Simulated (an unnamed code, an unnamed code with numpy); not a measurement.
# Band extrema and thermoelectric coefficients of AlN, part 2 of 2

Aim: where do the bands of AlN have their extrema, how heavy are electrons and holes, and what Seebeck coefficient follows?

unnamed code; DFT r2SCAN, scalar-relativistic, plane waves, PAW; PAW set soft_1.

So far, gap on the ground-state mesh (eV): 3.93 in steps 2, 3 and 6.

The structure was built from a prototype and need not be the compound's stable phase.

## Step 7: Transport from the interpolated bands

The bands are interpolated by star functions and summed on a fine mesh. With rigid bands and one relaxation time τ, the Seebeck coefficient is free of τ and the conductivities scale with it.

This step: DFT r2SCAN, scalar-relativistic, plane waves, PAW; PAW set soft_1 (unnamed code with numpy post-processing).

Numbers from this step:

* hole density-of-states mass at 300 K: 8.47 m_e, all valleys
* electron density-of-states mass at 300 K: 0.795 m_e, all valleys; rough where light
* gap used: 3.934 eV

Rigid bands, constant relaxation time; rows that the mesh does not resolve are left out; x, y and z agree. Transport, by row, the first 40 of 47 rows:

```
T (K)  doping (cm^-3, + holes)  mu - E_VBM (eV)  S x (uV/K)  sigma/tau x (1/(Ω m s))  kappa_e/tau x (W/(m K s))  S² sigma/tau x (W/(m K² s))  R_H, B along z (cm³/C)  Lorenz number (1e-8 V²/K²)  conductivity mass (m_e)  minority/majority carriers  mean S with tau ~ 1/DOS (uV/K)
  300                 -1.00e21            4.366       -25.2                  6.66e19                    4.83e14                      4.24e10                -0.00615                        2.42                    0.423                    2.80e-74                           -14.2
  300                 -3.00e20            4.131       -53.3                  2.13e19                    1.48e14                      6.05e10                 -0.0205                        2.32                    0.398                    8.20e-70                           -35.1
  300                 -1.00e20            4.025      -102.4                  7.27e18                    4.68e13                      7.63e10                 -0.0614                        2.15                    0.388                    1.50e-67                           -73.5
  300                 -1.00e19            3.924      -269.4                  7.40e17                    4.20e12                      5.37e10                  -0.614                        1.89                    0.381                    7.50e-65                            -227
  300                 -3.00e18            3.889      -370.1                  2.22e17                    1.24e12                      3.04e10                   -2.05                        1.87                    0.381                    9.50e-64                          -325.7
  300                 -1.00e18             3.86      -463.8                  7.41e16                    4.13e11                      1.59e10                   -6.15                        1.86                     0.38                    8.90e-63                          -418.8
  300                 -1.00e17              3.8      -661.8                  7.41e15                    4.12e10                       3.25e9                   -61.5                        1.85                     0.38                    9.10e-61                          -616.6
  300                  1.00e17           0.2257       924.4                  2.38e15                    1.18e10                       2.03e9                    51.3                        1.65                     1.19                    9.10e-61                           884.8
  300                  1.00e18           0.1661         726                  2.38e16                    1.18e11                      1.25e10                    5.13                        1.65                     1.19                    9.10e-63                           686.4
  300                  3.00e18           0.1377       631.4                  7.13e16                    3.54e11                      2.84e10                    1.71                        1.65                     1.19                    1.00e-63                           591.8
  300                  1.00e19           0.1064       527.8                  2.38e17                    1.18e12                      6.62e10                   0.513                        1.66                     1.19                    9.00e-65                           488.4
  300                  3.00e19           0.0777       433.5                  7.10e17                    3.54e12                      1.34e11                   0.171                        1.66                     1.19                    9.90e-66                           394.5
  300                  1.00e20           0.0452       331.1                  2.35e18                    1.18e13                      2.57e11                  0.0509                        1.68                      1.2                    8.40e-67                           293.5
  300                  3.00e20            0.013       240.1                  6.88e18                    3.58e13                      3.97e11                  0.0167                        1.74                     1.23                    8.10e-68                           205.7
  300                  1.00e21          -0.0314         148                  2.16e19                    1.23e14                      4.73e11                 0.00478                         1.9                      1.3                    4.40e-69                           120.7
  600                 -1.00e21            4.361       -49.2                  6.63e19                    9.27e14                      1.60e11                -0.00615                        2.33                    0.425                    3.50e-37                           -28.9
  600                 -3.00e20            4.121      -100.6                  2.10e19                    2.71e14                      2.13e11                 -0.0205                        2.14                    0.402                    1.20e-34                           -69.8
  600                 -1.00e20            4.002      -171.7                  7.17e18                    8.52e13                      2.11e11                 -0.0615                        1.98                    0.393                    3.50e-33                          -133.3
  600                 -3.00e19            3.917      -265.5                  2.17e18                    2.46e13                      1.53e11                  -0.205                        1.89                    0.389                    6.20e-32                          -222.6
  600                 -1.00e19            3.853      -357.1                  7.26e17                    8.10e12                      9.25e10                  -0.614                        1.86                    0.388                    6.40e-31                          -312.5
  600                 -3.00e18            3.788      -459.8                  2.18e17                    2.42e12                      4.61e10                   -2.05                        1.85                    0.388                    7.40e-30                          -414.6
  600                 -1.00e18            3.731      -554.1                  7.26e16                    8.05e11                      2.23e10                   -6.14                        1.85                    0.388                    6.80e-29                          -508.7
  600                 -1.00e17            3.611      -752.4                  7.26e15                    8.04e10                       4.11e9                   -61.4                        1.84                    0.388                    6.80e-27                          -706.9
  600                  1.00e17           0.4961        1010                  2.10e15                    2.14e10                       2.14e9                    47.4                         1.7                     1.34                    6.80e-27                           976.6
  600                  1.00e18            0.377       811.8                  2.10e16                    2.14e11                      1.38e10                    4.74                         1.7                     1.34                    6.80e-29                           778.2
  600                  3.00e18           0.3202       717.2                  6.30e16                    6.43e11                      3.24e10                    1.58                         1.7                     1.34                    7.60e-30                           683.6
  600                  1.00e19           0.2578       613.5                  2.10e17                    2.15e12                      7.90e10                   0.474                         1.7                     1.34                    6.80e-31                           579.9
  600                  3.00e19           0.2007         519                  6.29e17                    6.44e12                      1.69e11                   0.158                        1.71                     1.34                    7.50e-32                           485.5
  600                  1.00e20           0.1374       415.7                  2.09e18                    2.15e13                      3.61e11                  0.0472                        1.71                     1.35                    6.60e-33                           382.5
  600                  3.00e20           0.0776       322.4                  6.23e18                    6.49e13                      6.47e11                  0.0156                        1.74                     1.36                    7.00e-34                             290
  600                  1.00e21           0.0049       223.2                  2.03e19                    2.20e14                      1.01e12                  0.0046                         1.8                     1.39                    5.10e-35                           193.3
  900                 -1.00e21            4.352       -72.4                  6.58e19                    1.33e15                      3.45e11                -0.00616                        2.24                    0.428                    1.10e-24                           -44.3
  900                 -3.00e20            4.102      -138.6                  2.08e19                    3.81e14                      4.00e11                 -0.0205                        2.03                    0.407                    8.90e-23                            -101
  900                 -1.00e20            3.965      -218.8                  7.06e18                    1.22e14                      3.38e11                 -0.0615                        1.92                    0.399                    1.60e-21                            -176
  900                 -3.00e19            3.852      -316.8                  2.13e18                    3.58e13                      2.14e11                  -0.205                        1.86                    0.397                    2.20e-20                          -271.4
  900                 -1.00e19            3.761      -409.8                  7.12e17                    1.18e13                      1.20e11                  -0.615                        1.85                    0.396                    2.10e-19                          -363.5
  900                 -3.00e18            3.666      -512.9                  2.14e17                    3.54e12                      5.62e10                   -2.05                        1.84                    0.395                    2.40e-18                          -466.4
  900                 -1.00e18             3.58      -607.4                  7.13e16                    1.18e12                      2.63e10                   -6.15                        1.84                    0.395                    2.20e-17                          -560.8
  900                 -1.00e17            3.402      -805.8                  7.13e15                    1.18e11                       4.63e9                   -61.5                        1.84                    0.395                    2.20e-15                          -759.1
  900                  1.00e17           0.7847        1061                  1.99e15                    3.13e10                       2.24e9                      45                        1.75                     1.41                    2.20e-15                            1026
```

Mean of the diagonal. The Seebeck coefficient by p-type doping:

```
p-type doping (cm^-3)  300 K (μV/K)  600 K (μV/K)  900 K (μV/K)
               1.0e17           924          1010          1061
               1.0e18           726           812           863
               3.0e18           631           717           768
               1.0e19           528           614           664
               3.0e19           434           519           570
               1.0e20           331           416           466
               3.0e20           240           322           372
               1.0e21           148           223           271
```

The density of states by energy, zero at the valence-band maximum; read off at these points:

energy (eV), density of states (states/eV/cell) and a bar:
```
    -1.40       1.62 #########################
    -1.20       1.66 ##########################
    -1.00       1.72 ###########################
    -0.80       1.76 ###########################
    -0.60       1.88 #############################
    -0.50       1.93 ##############################
    -0.40       1.37 #####################
    -0.20       0.97 ###############
     0.00       0.24 ####
     0.20       0.00 
     0.40       0.00 
     0.60       0.00 
     0.80       0.00 
     1.00       0.00 
     1.20       0.00 
     1.40       0.00 
     1.60       0.00 
     1.80       0.00 
     2.00       0.00 
     2.20       0.00 
     2.40       0.00 
     2.60       0.00 
     2.80       0.00 
     3.00       0.00 
     3.20       0.00 
     3.40       0.00 
     3.60       0.00 
     3.80       0.00 
     4.00       0.03 
     4.20       0.05 #
     4.40       0.08 #
     4.60       0.10 ##
     4.80       0.12 ##
     5.00       0.16 ##
     5.20       0.19 ###
     5.40       0.22 ###
```

Settings: bands on 18×18×18 points, 1247 star functions (5 a point), sums on 108×108×108; no shift of the gap.

The thermal density-of-states mass of electrons, 0.80 mₑ, agrees with 0.79 mₑ from the curvature and the valley count.

## Step 8: Summary of results

```yaml
gap: 3.934 eV, indirect
valence_band_maximum: Γ
conduction_band_minimum: X
electron_masses_m: 0.328, 0.328, 0.512
electron_valleys: 3
hole_masses_along_100_from_the_top_branch_down_m: 1.43, 1.43, 0.33
hole_masses_along_111_from_the_top_branch_down_m: 4.33, 4.33, 0.252
seebeck_coefficient_at_300_k_n_type_1e19_cm_minus3_x_y_z: -269, -269, -269 µV/K
seebeck_coefficient_at_300_k_p_type_1e19_cm_minus3_x_y_z: 528, 528, 528 µV/K
```

AlN has an indirect gap of 3.93 eV at this level, from Γ to X, with conductivity masses of 0.37 mₑ (from the curvature) for electrons and 1.2 mₑ (thermal average) for holes. The conduction valley is anisotropic: its heaviest mass is 1.6 times its lightest. The valence top is 3-fold degenerate, so holes have several branches whose masses depend on direction. At 1e20 cm⁻³ and 300 K the power factor over τ is larger for holes, by a factor of 3.4; equal relaxation times are assumed, which favours heavy bands. Between 1e17 and 1e18 cm⁻³ the Seebeck coefficient of holes falls by 198 µV/K, the (k/e) ln 10 = 198 µV/K a decade of a non-degenerate gas. Semilocal functionals usually give gaps that are too small, and light masses that are too light along with them. Without spin–orbit coupling the valence top is threefold; the coupling would split off one band and change the heavy-hole masses. The PAW files were made for PBE, whichever functional acts on the valence electrons.

Measured cost of this study's runs, whether or not they are used above (unnamed code, r2SCAN, AlN, 2 atoms, k-mesh 8×8×8, cutoff 500 eV), all on 4 threads of Arm Neoverse V1, shared host:

| run | dense mesh | runs | wall time |
| --- | --- | --- | --- |
| SCF | – | 1 | 2 s |
| cell relaxation | – | 2 | 1.3 to 2.3 s each |
| SCF, dense-mesh levels and bands, from a saved state | 18×18×18 | 1 | 2.2 s |
| SCF and states at listed k-points, from a saved state | – | 1 | 1.7 s |

Each time is that of one step. Some steps read the files of earlier runs, which need not all be listed here.

[Launcher and loader lines and one remark on files are left out of these logs.]

[Logs are printed without paths, hosts, clocks, repeated set-up lines and the standing remarks that a program may print on its own settings, such as how far it seeks lower states.]

[Hosts, paths, dates, database ids (printed as entryN), source tags and the programs' standing remarks are cut or masked in the printed files.]
